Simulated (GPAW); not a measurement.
# 1T-HfS2 monolayer in an electric field, part 3 of 3

Aim: the dipole that a field along the normal induces in 1T-HfS2 monolayer.

GPAW 26.7.0; GPAW, PAW setups; layer in a repeated cell with vacuum, relaxation of atoms and in-plane cell (the session's first sound run).

So far, upper work function (eV): step 3 (plane waves, PBE) 5.79.

### Step 7. In a field

Level of this step: GPAW, PAW setups; slab in vacuum (GPAW).

run.py

```python
import json
import numpy as np
from ase import Atoms
from gpaw import GPAW, PW
from gpaw.external import ConstantElectricField

slab = Atoms(
    ['S', 'Hf', 'S'],
    positions=[
        [1.82652, 1.05454, 9.00000],
        [-0.00000, 0.00000, 10.44824],
        [0.00000, 2.10908, 11.89649]],
    cell=[[3.65304, 0.0, 0.0], [-1.82652, 3.16362, 0.0], [0.0, 0.0, 20.8965]],
    pbc=[True, True, False])

slab.calc = GPAW(mode=PW(400), xc='PBE', kpts={'size': (9, 9, 1), 'gamma': True},
                 occupations={'name': 'fermi-dirac', 'width': 0.05}, nbands='160%',
                 convergence={'density': 1e-05}, maxiter=200,
                 poissonsolver={'dipolelayer': 'xy'},
                 external=ConstantElectricField(0.05, [0, 0, 1]),
                 symmetry={'tolerance': 1e-3}, txt='slab.txt')
result = {}
energy = slab.get_potential_energy()
fermi = slab.calc.get_fermi_level()
v = slab.calc.get_electrostatic_potential().mean((0, 1)) - fermi
n = slab.calc.get_pseudo_density().mean((0, 1))
L = slab.cell[2, 2]
z = np.arange(len(v)) * L / len(v)
low, high = slab.positions[:, 2].min(), slab.positions[:, 2].max()
below, above = np.interp([low - 6.8, high + 6.8], z, v)
slopes = [np.interp(x, z, np.gradient(v, z)) for x in (low - 6.8, high + 6.8)]
eps = np.array([[slab.calc.get_eigenvalues(k, s) for k in range(len(slab.calc.get_ibz_k_points()))]
                for s in range(slab.calc.get_number_of_spins())]) - fermi
top, bottom = eps[eps < 0].max(), eps[eps > 0].min()
dipole = slab.get_dipole_moment()[2]
print(f'energy {energy:.4f} eV, Fermi level {fermi:.4f} eV, dipole {dipole:.5f} e A')
print(f'potential 6.8 A off the faces, from the Fermi level: lower {below:.4f} eV, upper {above:.4f} eV')
print(f'slope of the potential there: lower {slopes[0]:.5f}, upper {slopes[1]:.5f} eV/A')
print(f'nearest levels on the mesh: {top:.4f} and {bottom:.4f} eV')
print('magnetic moment', round(slab.get_magnetic_moment(), 3))
result.update(energy=energy, fermi=fermi, dipole=dipole, below=below, above=above, slopes=slopes, edges=[top, bottom],
              z=z.tolist(), v=v.tolist(), n=n.tolist(), positions=slab.positions.tolist(),
              forces=slab.get_forces(apply_constraint=False).tolist(), moments=slab.get_magnetic_moments().tolist())
json.dump(result, open('result.json', 'w'))
```

Started as:

```bash
OMP_NUM_THREADS=1 OPENBLAS_NUM_THREADS=1 python run.py
```

What it wrote:

```text
energy -20.4194 eV, Fermi level -2.5652 eV, dipole 0.01495 e A
potential 6.8 A off the faces, from the Fermi level: lower 5.9018 eV, upper 5.6677 eV
slope of the potential there: lower 0.00002, upper -0.00002 eV/A
nearest levels on the mesh: -0.6401 and 0.6970 eV
magnetic moment 0.0
```

Run time: 78 s. Hardware: 1 thread of Arm Neoverse V2, shared host; peak memory 0.28 GiB.

The electrostatic potential energy of an electron (without an applied field's), less the Fermi level, planar mean by z:

```
z (Å)  electrostatic potential energy of an electron (without an applied field's), less the Fermi level, planar mean (eV)
  0.0                                                                                                                5.78
  0.5                                                                                                                5.90
  1.0                                                                                                                5.90
  1.5                                                                                                                5.90
  2.0                                                                                                                5.90
  2.5                                                                                                                5.90
  3.0                                                                                                                5.90
  3.5                                                                                                                5.90
  4.0                                                                                                                5.90
  4.5                                                                                                                5.90
  5.0                                                                                                                5.90
  5.5                                                                                                                5.90
  6.0                                                                                                                5.90
  6.5                                                                                                                5.89
  7.0                                                                                                                5.83
  7.5                                                                                                                5.55
  8.0                                                                                                                4.20
  8.5                                                                                                               -1.88
  9.0                                                                                                               -13.4
  9.5                                                                                                               -6.73
 10.0                                                                                                               -10.7
 10.5                                                                                                               -17.1
 11.0                                                                                                               -8.79
 11.5                                                                                                               -8.06
 12.0                                                                                                               -12.3
 12.5                                                                                                             -0.0734
 13.0                                                                                                                4.46
 13.5                                                                                                                5.42
 14.0                                                                                                                5.62
 14.5                                                                                                                5.66
 15.0                                                                                                                5.67
 15.5                                                                                                                5.67
 16.0                                                                                                                5.67
 16.5                                                                                                                5.67
 17.0                                                                                                                5.67
 17.5                                                                                                                5.67
 18.0                                                                                                                5.67
 18.5                                                                                                                5.67
 19.0                                                                                                                5.67
 19.5                                                                                                                5.67
 20.0                                                                                                                5.67
 20.5                                                                                                                5.67
```

### Step 8. In a field

Edit run.py of step 7 so:

```diff
@@ -19,3 +19,3 @@
                  poissonsolver={'dipolelayer': 'xy'},
-                 external=ConstantElectricField(0.05, [0, 0, 1]),
+                 external=ConstantElectricField(0.1, [0, 0, 1]),
                  symmetry={'tolerance': 1e-3}, txt='slab.txt')
```

What it wrote:

```text
energy -20.4205 eV, Fermi level -2.5654 eV, dipole 0.02990 e A
potential 6.8 A off the faces, from the Fermi level: lower 6.0192 eV, upper 5.5510 eV
slope of the potential there: lower 0.00002, upper -0.00002 eV/A
nearest levels on the mesh: -0.6401 and 0.6970 eV
magnetic moment 0.0
```

Run time: 82 s. Hardware: 1 thread; peak memory 0.28 GiB.

Table of electrostatic potential energy of an electron (without an applied field's), less the Fermi level, planar mean by z:

z (Å), electrostatic potential energy of an electron (without an applied field's), less the Fermi level, planar mean (eV) and a bar from the least value:
```
      0.0        5.8 ##############################
      0.5        6.0 ##############################
      1.0        6.0 ##############################
      1.5        6.0 ##############################
      2.0        6.0 ##############################
      2.5        6.0 ##############################
      3.0        6.0 ##############################
      3.5        6.0 ##############################
      4.0        6.0 ##############################
      4.5        6.0 ##############################
      5.0        6.0 ##############################
      5.5        6.0 ##############################
      6.0        6.0 ##############################
      6.5        6.0 ##############################
      7.0        5.9 ##############################
      7.5        5.7 ##############################
      8.0        4.3 ############################
      8.5       -1.8 ####################
      9.0      -13.3 #####
      9.5       -6.7 #############
     10.0      -10.6 ########
     10.5      -17.1 
     11.0       -8.8 ###########
     11.5       -8.1 ############
     12.0      -12.4 ######
     12.5       -0.2 ######################
     13.0        4.4 ############################
     13.5        5.3 #############################
     14.0        5.5 #############################
     14.5        5.5 #############################
     15.0        5.5 #############################
     15.5        5.6 #############################
     16.0        5.6 #############################
     16.5        5.6 #############################
     17.0        5.6 #############################
     17.5        5.6 #############################
     18.0        5.6 #############################
     18.5        5.6 #############################
     19.0        5.6 #############################
     19.5        5.6 #############################
     20.0        5.6 #############################
     20.5        5.6 #############################
```

The dipole is now 0.0299 e Å, against -2.2e-4 in the run without a field.

### Step 9. Field on

Edit run.py of step 8 so:

```diff
@@ -19,3 +19,3 @@
                  poissonsolver={'dipolelayer': 'xy'},
-                 external=ConstantElectricField(0.1, [0, 0, 1]),
+                 external=ConstantElectricField(0.2, [0, 0, 1]),
                  symmetry={'tolerance': 1e-3}, txt='slab.txt')
```

What it wrote:

```text
energy -20.4250 eV, Fermi level -2.5665 eV, dipole 0.05981 e A
potential 6.8 A off the faces, from the Fermi level: lower 6.2548 eV, upper 5.3183 eV
slope of the potential there: lower 0.00002, upper -0.00002 eV/A
nearest levels on the mesh: -0.6401 and 0.6970 eV
magnetic moment 0.0
```

Elapsed: 83 s, on 1 thread; peak memory 0.28 GiB.

Table of electrostatic potential energy of an electron (without an applied field's), less the Fermi level, planar mean by z:

z (Å), electrostatic potential energy of an electron (without an applied field's), less the Fermi level, planar mean (eV) and a bar from the least value:
```
      0.0        5.8 #############################
      0.5        6.3 ##############################
      1.0        6.3 ##############################
      1.5        6.3 ##############################
      2.0        6.3 ##############################
      2.5        6.3 ##############################
      3.0        6.3 ##############################
      3.5        6.3 ##############################
      4.0        6.3 ##############################
      4.5        6.3 ##############################
      5.0        6.3 ##############################
      5.5        6.3 ##############################
      6.0        6.3 ##############################
      6.5        6.2 ##############################
      7.0        6.2 ##############################
      7.5        5.9 ##############################
      8.0        4.5 ############################
      8.5       -1.6 ####################
      9.0      -13.2 #####
      9.5       -6.6 #############
     10.0      -10.6 ########
     10.5      -17.1 
     11.0       -8.9 ###########
     11.5       -8.2 ###########
     12.0      -12.5 ######
     12.5       -0.4 ######################
     13.0        4.1 ###########################
     13.5        5.1 ############################
     14.0        5.3 #############################
     14.5        5.3 #############################
     15.0        5.3 #############################
     15.5        5.3 #############################
     16.0        5.3 #############################
     16.5        5.3 #############################
     17.0        5.3 #############################
     17.5        5.3 #############################
     18.0        5.3 #############################
     18.5        5.3 #############################
     19.0        5.3 #############################
     19.5        5.3 #############################
     20.0        5.3 #############################
     20.5        5.3 #############################
```

The dipole is now 0.0598 e Å, against -2.2e-4 in the run without a field.

### Step 10. Field on

Edit run.py of step 9 so:

```diff
@@ -19,3 +19,3 @@
                  poissonsolver={'dipolelayer': 'xy'},
-                 external=ConstantElectricField(0.2, [0, 0, 1]),
+                 external=ConstantElectricField(0.3, [0, 0, 1]),
                  symmetry={'tolerance': 1e-3}, txt='slab.txt')
```

What it wrote:

```text
energy -20.4325 eV, Fermi level -2.5682 eV, dipole 0.08974 e A
potential 6.8 A off the faces, from the Fermi level: lower 6.4916 eV, upper 5.0865 eV
slope of the potential there: lower 0.00002, upper -0.00002 eV/A
nearest levels on the mesh: -0.6402 and 0.6971 eV
magnetic moment 0.0
```

Wall time 85 s (1 thread); peak memory 0.28 GiB.

The dipole is now 0.0897 e Å, against -2.2e-4 in the run without a field.

### Step 11. The series

The members are put on one axis.

This step: induced dipole against applied field (GPAW 26.7.0).

Table of dipole along the normal by field:

```
field (V/Å)  dipole along the normal (e·Å)
     -0.200                        -0.0598
     -0.100                        -0.0299
     -0.050                        -0.0150
      0.000                        -2.2e-4
      0.050                         0.0149
      0.100                         0.0299
      0.200                         0.0598
      0.300                         0.0897
```

### Step 12. Results

| Item | Value |
| --- | --- |
| work function, both faces (Fermi level placed in the gap by the smearing) | 5.79 eV |
| ionisation energy from the upper face (highest filled level on the mesh) | 6.43 eV |
| electron affinity from the upper face (lowest empty Kohn-Sham level on the mesh) | 5.09 eV |
| dipole along the normal | -2.2e-4 e Å |
| induced dipole per field | 0.299 e Å per V/Å |
| out-of-plane polarisability per area, α/(ε0 A) | 4.68 Å |

What this shows: The field induces 0.299 e Å per V/Å, a polarisable thickness α/(ε0 A) of 4.68 Å beside 2.90 Å between the outermost nuclei. A perfect conductor would give the distance between its two image planes; a dielectric of thickness t gives t(1 - 1/ε). The levels nearest the Fermi level on the mesh lie 1.34 eV apart, so the slab is gapped there: the smearing puts the Fermi level inside the gap, and from either face the ionisation energy is the work function plus 0.64 eV. Both are Kohn-Sham levels on the mesh, and semilocal gaps are too small, so the affinity tends to come out too large and the ionisation energy too small. The induced dipole is linear in the field over this range. With elements this heavy, spin-orbit coupling can move band edges by tenths of an eV. The small printed dipole stands for a step of 3.4 meV from the lower to the upper face, and the probes find 2.1 meV; values this small are near the numerical noise of both. The layer's cell and atoms come from the relaxation; spin-orbit coupling and temperature are left out.

[Logs are printed without paths, hosts, clocks, repeated set-up lines and the standing remarks that a program may print on its own settings, such as how far it seeks lower states.]

[Hosts, paths, dates, database ids (printed as entryN), source tags and the programs' standing remarks are cut or masked in the printed files.]
